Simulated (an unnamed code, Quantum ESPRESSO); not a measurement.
# Mode couplings of ZrSc in the Bh ordering in a second program, part 4 of 7

Each step names its level of theory.

So far, highest frequency, solved or plainly interpolated (cm⁻¹): step 4 (second program, linear response: cold smearing of 0.2 eV) 218. The relaxed cell has a = 3.183, c = 5.015 Å (conventional setting).

The structure was built from a prototype and need not be the compound's stable phase.

## (6) Second program, linear response: cold smearing of 0.2 eV (run 2)

Level of this step: DFT LDA, scalar-relativistic, plane waves, GBRV ultrasoft pseudopotentials (Quantum ESPRESSO).

ph.x gives each mode's frequency and linewidth; λ of a mode follows from Gaussian double-delta sums over the k mesh, here at four widths.

The input, ph.in:

```
phonons and couplings
 &inputph
    prefix='x',
    outdir='./tmp',
    tr2_ph=1.0d-15,
    fildyn='x.dyn',
    fildvscf='dvscf',
    ldisp=.true.,
    nq1=2,
    nq2=2,
    nq3=2,
    electron_phonon='simple',
    el_ph_ngauss=0,
    el_ph_sigma=0.00734986,
    el_ph_nsigma=4,
    alpha_mix(1)=0.5,
    amass(1)=44.9559,
    amass(2)=91.224,
 /
```

Launch:

```
> OMP_NUM_THREADS=1 mpirun -n 4 ph.x -nk 4 -in ph.in > ph.x.log
```

The log of the run:

```text
[banner, memory and clock lines left out]
Program PHONON v.7.5

     ./tmp/x.save/

     IMPORTANT: XC functional enforced from input :
     Exchange-correlation= PZ
                           (   1   1   0   0   0   0   0)
     Any further DFT definition will be discarded
     Please, verify this is what you really want

     G-vector sticks info

     Check: negative core charge=   -0.000004

     negative rho (up, down):  6.068E-02 0.000E+00
     Reading collected, re-writing distributed wavefunctions in ./tmp/

     Dynamical matrices for ( 2, 2, 2)  uniform grid of q-points
     (   4 q-points):
       N         xq(1)         xq(2)         xq(3)
       1   0.000000000   0.000000000   0.000000000
       2   0.000000000   0.000000000  -0.317312432
       3   0.000000000  -0.577350269   0.000000000
       4   0.000000000  -0.577350269  -0.317312432

     Number and degeneracy of irreps per q-point
       N         xq(1)         xq(2)         xq(3)   N irreps
       1   0.000000000   0.000000000   0.000000000       4
        2   2   1   1
       2   0.000000000   0.000000000  -0.317312432       4
        1   1   2   2
       3   0.000000000  -0.577350269   0.000000000       6
     No degeneracy
       4   0.000000000  -0.577350269  -0.317312432       6
     No degeneracy

     Saving dvscf to file. Distribute only q points, not irreducible representations.

     Calculation of q =    0.0000000   0.0000000   0.0000000

     phonons and couplings

     bravais-lattice index     =            4
     lattice parameter (alat)  =       6.0147  a.u.
     unit-cell volume          =     296.9345 (a.u.)^3
     number of atoms/cell      =            2
     number of atomic types    =            2
     kinetic-energy cut-off    =      25.0000  Ry
     charge density cut-off    =     200.0000  Ry
     convergence threshold     =      1.0E-15
     beta                      =       0.5000
     number of iterations used =            4
     Exchange-correlation= PZ
                           (   1   1   0   0   0   0   0)

     celldm(1)=    6.01472  celldm(2)=    0.00000  celldm(3)=    1.57573
     celldm(4)=    0.00000  celldm(5)=    0.00000  celldm(6)=    0.00000

     crystal axes: (cart. coord. in units of alat)
               a(1) = (  1.0000  0.0000  0.0000 )
               a(2) = ( -0.5000  0.8660  0.0000 )
               a(3) = (  0.0000  0.0000  1.5757 )

     reciprocal axes: (cart. coord. in units 2 pi/alat)
               b(1) = (  1.0000  0.5774 -0.0000 )
               b(2) = (  0.0000  1.1547  0.0000 )
               b(3) = (  0.0000 -0.0000  0.6346 )

     Atoms inside the unit cell:

     Cartesian axes

     site n.  atom      mass           positions (alat units)
        1  Sc     44.9559   tau(    1) = (   -0.00000    0.57735    0.39393  )
        2  Zr     91.2240   tau(    2) = (    0.50000    0.28868    1.18180  )

     Computing dynamical matrix for
                    q = (   0.0000000   0.0000000   0.0000000 )

     13 Sym.Ops. (with q -> -q+G )

     G cutoff =  183.2744  (  14245 G-vectors)     FFT grid: ( 27, 27, 48)
     G cutoff =   91.6372  (   5083 G-vectors)  smooth grid: ( 20, 20, 32)

     number of k points=    30  Marzari-Vanderbilt smearing, width (Ry)=  0.0147

     PseudoPot. # 1 for Sc read from file:
     ./pseudo/Sc.upf
     Pseudo is Ultrasoft + core correction, Zval = 11.0
     Using radial grid of  849 points,  6 beta functions with:
                l(1) =   0
                l(2) =   0
                l(3) =   1
                l(4) =   1
                l(5) =   2
                l(6) =   2
     Q(r) pseudized with  6 coefficients,  rinner =    1.200   1.200   1.200
                                                       1.200   1.200

     PseudoPot. # 2 for Zr read from file:
     ./pseudo/Zr.upf
     Pseudo is Ultrasoft + core correction, Zval = 12.0
     Using radial grid of  887 points,  6 beta functions with:
                l(1) =   0
                l(2) =   0
                l(3) =   1
                l(4) =   1
                l(5) =   2
                l(6) =   2
     Q(r) pseudized with  6 coefficients,  rinner =    1.200   1.200   1.200
                                                       1.200   1.200

     Mode symmetry, D_3h (-62m) point group:

     Atomic displacements:
     There are    4 irreducible representations

     Representation     1      2 modes -  To be done

     Representation     2      2 modes -  To be done

     Representation     3      1 modes -  To be done

     Representation     4      1 modes -  To be done

     Alpha used in Ewald sum =   1.9000

     negative rho (up, down):  6.068E-02 0.000E+00

     Representation #   1 modes #   1   2

     Self-consistent Calculation

     Pert. #  1: Fermi energy shift (Ry) =     0.0000E+00    -2.5077E-37
     Pert. #  2: Fermi energy shift (Ry) =    -1.8070E-19    -1.2539E-37

      thresh= 1.000E-02 alpha_mix =  0.500 |ddv_scf|^2 =  2.509E-06

     Pert. #  1: Fermi energy shift (Ry) =    -3.0719E-19     7.3468E-40
     Pert. #  2: Fermi energy shift (Ry) =    -1.6715E-19     7.3468E-40

      thresh= 1.584E-04 alpha_mix =  0.500 |ddv_scf|^2 =  5.959E-08

     Pert. #  1: Fermi energy shift (Ry) =    -2.8912E-19     4.8979E-40
     Pert. #  2: Fermi energy shift (Ry) =    -3.0719E-19     2.4489E-40

      thresh= 2.441E-05 alpha_mix =  0.500 |ddv_scf|^2 =  2.971E-09

     Pert. #  1: Fermi energy shift (Ry) =    -3.8851E-19     7.6530E-42
     Pert. #  2: Fermi energy shift (Ry) =    -2.5750E-19    -7.6530E-42

      thresh= 5.450E-06 alpha_mix =  0.500 |ddv_scf|^2 =  1.301E-11

     Pert. #  1: Fermi energy shift (Ry) =     7.9508E-19     1.6741E-42
     Pert. #  2: Fermi energy shift (Ry) =    -2.1684E-19     5.2614E-42

      thresh= 3.607E-07 alpha_mix =  0.500 |ddv_scf|^2 =  1.287E-12

     Pert. #  1: Fermi energy shift (Ry) =     1.2649E-19    -1.6741E-42
     Pert. #  2: Fermi energy shift (Ry) =    -3.8399E-19    -1.4349E-42

      thresh= 1.134E-07 alpha_mix =  0.500 |ddv_scf|^2 =  1.164E-14

     Pert. #  1: Fermi energy shift (Ry) =    -8.1315E-20    -8.3704E-43
     Pert. #  2: Fermi energy shift (Ry) =    -1.8974E-19    -2.6307E-42

      thresh= 1.079E-08 alpha_mix =  0.500 |ddv_scf|^2 =  8.673E-16

     End of self-consistent calculation

     Convergence has been achieved

     Representation #   2 modes #   3   4

     Self-consistent Calculation

     Pert. #  1: Fermi energy shift (Ry) =    -7.2280E-19    -2.6645E-37
     Pert. #  2: Fermi energy shift (Ry) =     7.9508E-19     0.0000E+00

      thresh= 1.000E-02 alpha_mix =  0.500 |ddv_scf|^2 =  4.638E-06

[...]
1.200   1.200

     atomic species   valence    mass     pseudopotential
     Sc               11.00    44.95590     Sc( 1.00)
     Zr               12.00    91.22400     Zr( 1.00)

     12 Sym. Ops. (no inversion) found

   Cartesian axes

     site n.     atom                  positions (alat units)
         1        Sc     tau(   1) = (  -0.0000000   0.5773503   0.3939335  )
         2        Zr     tau(   2) = (   0.5000000   0.2886751   1.1818005  )

     number of k points=   126  Marzari-Vanderbilt smearing, width (Ry)=  0.0147

     Number of k-points >= 100: set verbosity='high' to print them.

     Dense  grid:    14245 G-vectors     FFT dimensions: (  27,  27,  48)

     Smooth grid:     5083 G-vectors     FFT dimensions: (  20,  20,  32)

     Check: negative core charge=   -0.000004

     The potential is recalculated from file :
     ./tmp/_ph0/x.q_4/x.save/charge-density

     negative rho (up, down):  6.068E-02 0.000E+00
     Starting wfcs are   26 atomic wfcs

     Band Structure Calculation
     Davidson diagonalization with overlap

     ethr =  4.35E-11,  avg # of iterations = 14.4

     End of band structure calculation

     Number of k-points >= 100: set verbosity='high' to print the bands.

     the Fermi energy is    12.4400 ev

     Writing config to output data dir ./tmp/_ph0/x.q_4/x.save/ :
     XML data file

     phonons and couplings

     bravais-lattice index     =            4
     lattice parameter (alat)  =       6.0147  a.u.
     unit-cell volume          =     296.9345 (a.u.)^3
     number of atoms/cell      =            2
     number of atomic types    =            2
     kinetic-energy cut-off    =      25.0000  Ry
     charge density cut-off    =     200.0000  Ry
     convergence threshold     =      1.0E-15
     beta                      =       0.5000
     number of iterations used =            4
     Exchange-correlation= PZ
                           (   1   1   0   0   0   0   0)

     celldm(1)=    6.01472  celldm(2)=    0.00000  celldm(3)=    1.57573
     celldm(4)=    0.00000  celldm(5)=    0.00000  celldm(6)=    0.00000

     crystal axes: (cart. coord. in units of alat)
               a(1) = (  1.0000  0.0000  0.0000 )
               a(2) = ( -0.5000  0.8660  0.0000 )
               a(3) = (  0.0000  0.0000  1.5757 )

     reciprocal axes: (cart. coord. in units 2 pi/alat)
               b(1) = (  1.0000  0.5774 -0.0000 )
               b(2) = (  0.0000  1.1547  0.0000 )
               b(3) = (  0.0000 -0.0000  0.6346 )

     Atoms inside the unit cell:

     Cartesian axes

     site n.  atom      mass           positions (alat units)
        1  Sc     44.9559   tau(    1) = (   -0.00000    0.57735    0.39393  )
        2  Zr     91.2240   tau(    2) = (    0.50000    0.28868    1.18180  )

     Computing dynamical matrix for
                    q = (   0.0000000  -0.5773503  -0.3173124 )

      5 Sym.Ops. (with q -> -q+G )

     G cutoff =  183.2744  (  14245 G-vectors)     FFT grid: ( 27, 27, 48)
     G cutoff =   91.6372  (   5083 G-vectors)  smooth grid: ( 20, 20, 32)

     number of k points=   126  Marzari-Vanderbilt smearing, width (Ry)=  0.0147

     PseudoPot. # 1 for Sc read from file:
     ./pseudo/Sc.upf
     Pseudo is Ultrasoft + core correction, Zval = 11.0
     Using radial grid of  849 points,  6 beta functions with:
[...]
l(5) =   2
                l(6) =   2
     Q(r) pseudized with  6 coefficients,  rinner =    1.200   1.200   1.200
                                                       1.200   1.200

     PseudoPot. # 2 for Zr read from file:
     ./pseudo/Zr.upf
     Pseudo is Ultrasoft + core correction, Zval = 12.0
     Using radial grid of  887 points,  6 beta functions with:
                l(1) =   0
                l(2) =   0
                l(3) =   1
                l(4) =   1
                l(5) =   2
                l(6) =   2
     Q(r) pseudized with  6 coefficients,  rinner =    1.200   1.200   1.200
                                                       1.200   1.200

     Atomic displacements:
     There are    6 irreducible representations

     Representation     1      1 modes -  To be done

     Representation     2      1 modes -  To be done

     Representation     3      1 modes -  To be done

     Representation     4      1 modes -  To be done

     Representation     5      1 modes -  To be done

     Representation     6      1 modes -  To be done

     Alpha used in Ewald sum =   1.9000

     negative rho (up, down):  6.068E-02 0.000E+00

     Representation #   1 mode #   1

     Self-consistent Calculation

[...]
End of self-consistent calculation

     Convergence has been achieved

     Representation #   2 mode #   2

     Self-consistent Calculation

[...]
End of self-consistent calculation

     Convergence has been achieved

     Representation #   3 mode #   3

     Self-consistent Calculation

[...]
End of self-consistent calculation

     Convergence has been achieved

     Representation #   4 mode #   4

     Self-consistent Calculation

[...]
End of self-consistent calculation

     Convergence has been achieved

     Representation #   5 mode #   5

     Self-consistent Calculation

[...]
End of self-consistent calculation

     Convergence has been achieved

     Representation #   6 mode #   6

     Self-consistent Calculation

[...]
thresh= 4.700E-04 alpha_mix =  0.500 |ddv_scf|^2 =  2.483E-07

      thresh= 4.983E-05 alpha_mix =  0.500 |ddv_scf|^2 =  6.725E-09

      thresh= 8.200E-06 alpha_mix =  0.500 |ddv_scf|^2 =  3.145E-10

      thresh= 1.773E-06 alpha_mix =  0.500 |ddv_scf|^2 =  4.402E-12

      thresh= 2.098E-07 alpha_mix =  0.500 |ddv_scf|^2 =  1.069E-13

      thresh= 3.269E-08 alpha_mix =  0.500 |ddv_scf|^2 =  2.530E-14

      thresh= 1.590E-08 alpha_mix =  0.500 |ddv_scf|^2 =  1.107E-14

      thresh= 1.052E-08 alpha_mix =  0.500 |ddv_scf|^2 =  1.904E-16

     End of self-consistent calculation

     Convergence has been achieved

     Number of q in the star =    3
     List of q in the star:
          1   0.000000000  -0.577350269  -0.317312432
          2   0.500000000   0.288675135   0.317312432
          3  -0.500000000   0.288675135   0.317312432

     Diagonalizing the dynamical matrix

     q = (    0.000000000  -0.577350269  -0.317312432 )

 **************************************************************************
     freq (    1) =       1.539234 [THz] =      51.343313 [cm-1]
     freq (    2) =       3.882600 [THz] =     129.509607 [cm-1]
     freq (    3) =       4.042002 [THz] =     134.826686 [cm-1]
     freq (    4) =       4.549429 [THz] =     151.752605 [cm-1]
     freq (    5) =       6.132122 [THz] =     204.545585 [cm-1]
     freq (    6) =       6.293167 [THz] =     209.917446 [cm-1]
 **************************************************************************

     Gaussian Broadening:   0.007 Ry, ngauss=   0
     DOS = 23.765177 states/spin/Ry/Unit Cell at Ef= 12.440436 eV
     double delta at Ef =**********
[...]
Gaussian Broadening:   0.015 Ry, ngauss=   0
     DOS = 22.496981 states/spin/Ry/Unit Cell at Ef= 12.440722 eV
     double delta at Ef =945.518757
[...]
Gaussian Broadening:   0.022 Ry, ngauss=   0
     DOS = 20.277395 states/spin/Ry/Unit Cell at Ef= 12.452352 eV
     double delta at Ef =765.727241
[...]
lambda(    5)=  0.1222   gamma=   88.96 GHz
     lambda(    6)=  0.0533   gamma=   40.86 GHz

     Gaussian Broadening:   0.029 Ry, ngauss=   0
     DOS = 18.962731 states/spin/Ry/Unit Cell at Ef= 12.465447 eV
     double delta at Ef =678.863702
     lambda(    1)=  1.8845   gamma=   80.85 GHz
     lambda(    2)=  0.1042   gamma=   28.46 GHz
     lambda(    3)=  0.0794   gamma=   23.48 GHz
     lambda(    4)=  0.0601   gamma=   22.53 GHz
     lambda(    5)=  0.0981   gamma=   66.82 GHz
     lambda(    6)=  0.0554   gamma=   39.71 GHz
```

This step gave:

```
highest frequency, solved or plainly interpolated : 218.1 cm⁻¹
omega log against width                           : 11.27, 9.569, 9.502, 9.588 meV, at widths 0.1 to 0.4 eV
```

As ph.x prints them, no sum rule imposed; at the zone centre the sum is no linewidth. Double-delta sums:

```csv
q1,q2,q3,star,mode,omega (meV),"lambda_q, sigma 0.1 eV","lambda_q, sigma 0.2 eV","lambda_q, sigma 0.3 eV","lambda_q, sigma 0.4 eV",half width at sigma 0.2 (meV)
0,0,0,1,1,-1.061,0,0,0,0,4.14e-5
0,0,0,1,2,-1.061,0,0,0,0,4.14e-5
0,0,0,1,3,-0.8552,0,0,0,0,2.07e-4
0,0,0,1,4,13.02,0.5596,0.2548,0.1828,0.1563,0.2244
0,0,0,1,5,13.02,0.5596,0.2548,0.1828,0.1563,0.2244
0,0,0,1,6,20.28,0.2495,0.1925,0.2004,0.2076,0.4114
0,0,0.5,1,1,8.571,0.0089,0.0344,0.043,0.0619,0.01311
0,0,0.5,1,2,8.571,0.0089,0.0344,0.043,0.0619,0.01311
0,0,0.5,1,3,10.99,0.1642,0.1191,0.0931,0.0798,0.07469
0,0,0.5,1,4,10.99,0.1642,0.1191,0.0931,0.0798,0.07469
0,0,0.5,1,5,16.22,0.1192,0.1585,0.1284,0.1057,0.2165
0,0,0.5,1,6,23.38,0.0342,0.0721,0.0625,0.0527,0.2047
0,0.5,0,3,1,11.22,0.1052,0.1914,0.2523,0.2854,0.1252
0,0.5,0,3,2,11.59,0.3585,0.1656,0.148,0.1571,0.1155
0,0.5,0,3,3,12.07,1.306,1.006,0.7827,0.6398,0.762
0,0.5,0,3,4,21.06,0.2151,0.1591,0.1359,0.123,0.3667
0,0.5,0,3,5,23.34,0.0408,0.0294,0.0391,0.0462,0.08325
0,0.5,0,3,6,27.04,0.1453,0.1165,0.0947,0.0827,0.4424
0,0.5,0.5,3,1,6.366,1.337,2.376,2.136,1.885,0.5002
0,0.5,0.5,3,2,16.06,0.1257,0.1031,0.0974,0.1042,0.1381
0,0.5,0.5,3,3,16.72,0.0124,0.039,0.0633,0.0794,0.05653
0,0.5,0.5,3,4,18.81,0.127,0.0832,0.0678,0.0601,0.1531
0,0.5,0.5,3,5,25.36,0.2666,0.1674,0.1222,0.0981,0.5593
0,0.5,0.5,3,6,26.03,0.027,0.0471,0.0533,0.0554,0.1658
```

Mean over the q mesh without its centre; few wavevectors enter, so none of the widths can be taken as converged. Coupling constant λ, lambda against Gaussian width:

```csv
Gaussian width (eV),"coupling constant λ, lambda"
0.100,1.81
0.200,2.00
0.300,1.78
0.400,1.61
```

λ runs from 1.81 at 0.1 eV to 1.61 at 0.4 eV.

[end of part 4 of 7]

[Logs are printed without paths, hosts, clocks, repeated set-up lines and the standing remarks that a program may print on its own settings, such as how far it seeks lower states.]

[Hosts, paths, dates, database ids (printed as entryN), source tags and the programs' standing remarks are cut or masked in the printed files.]
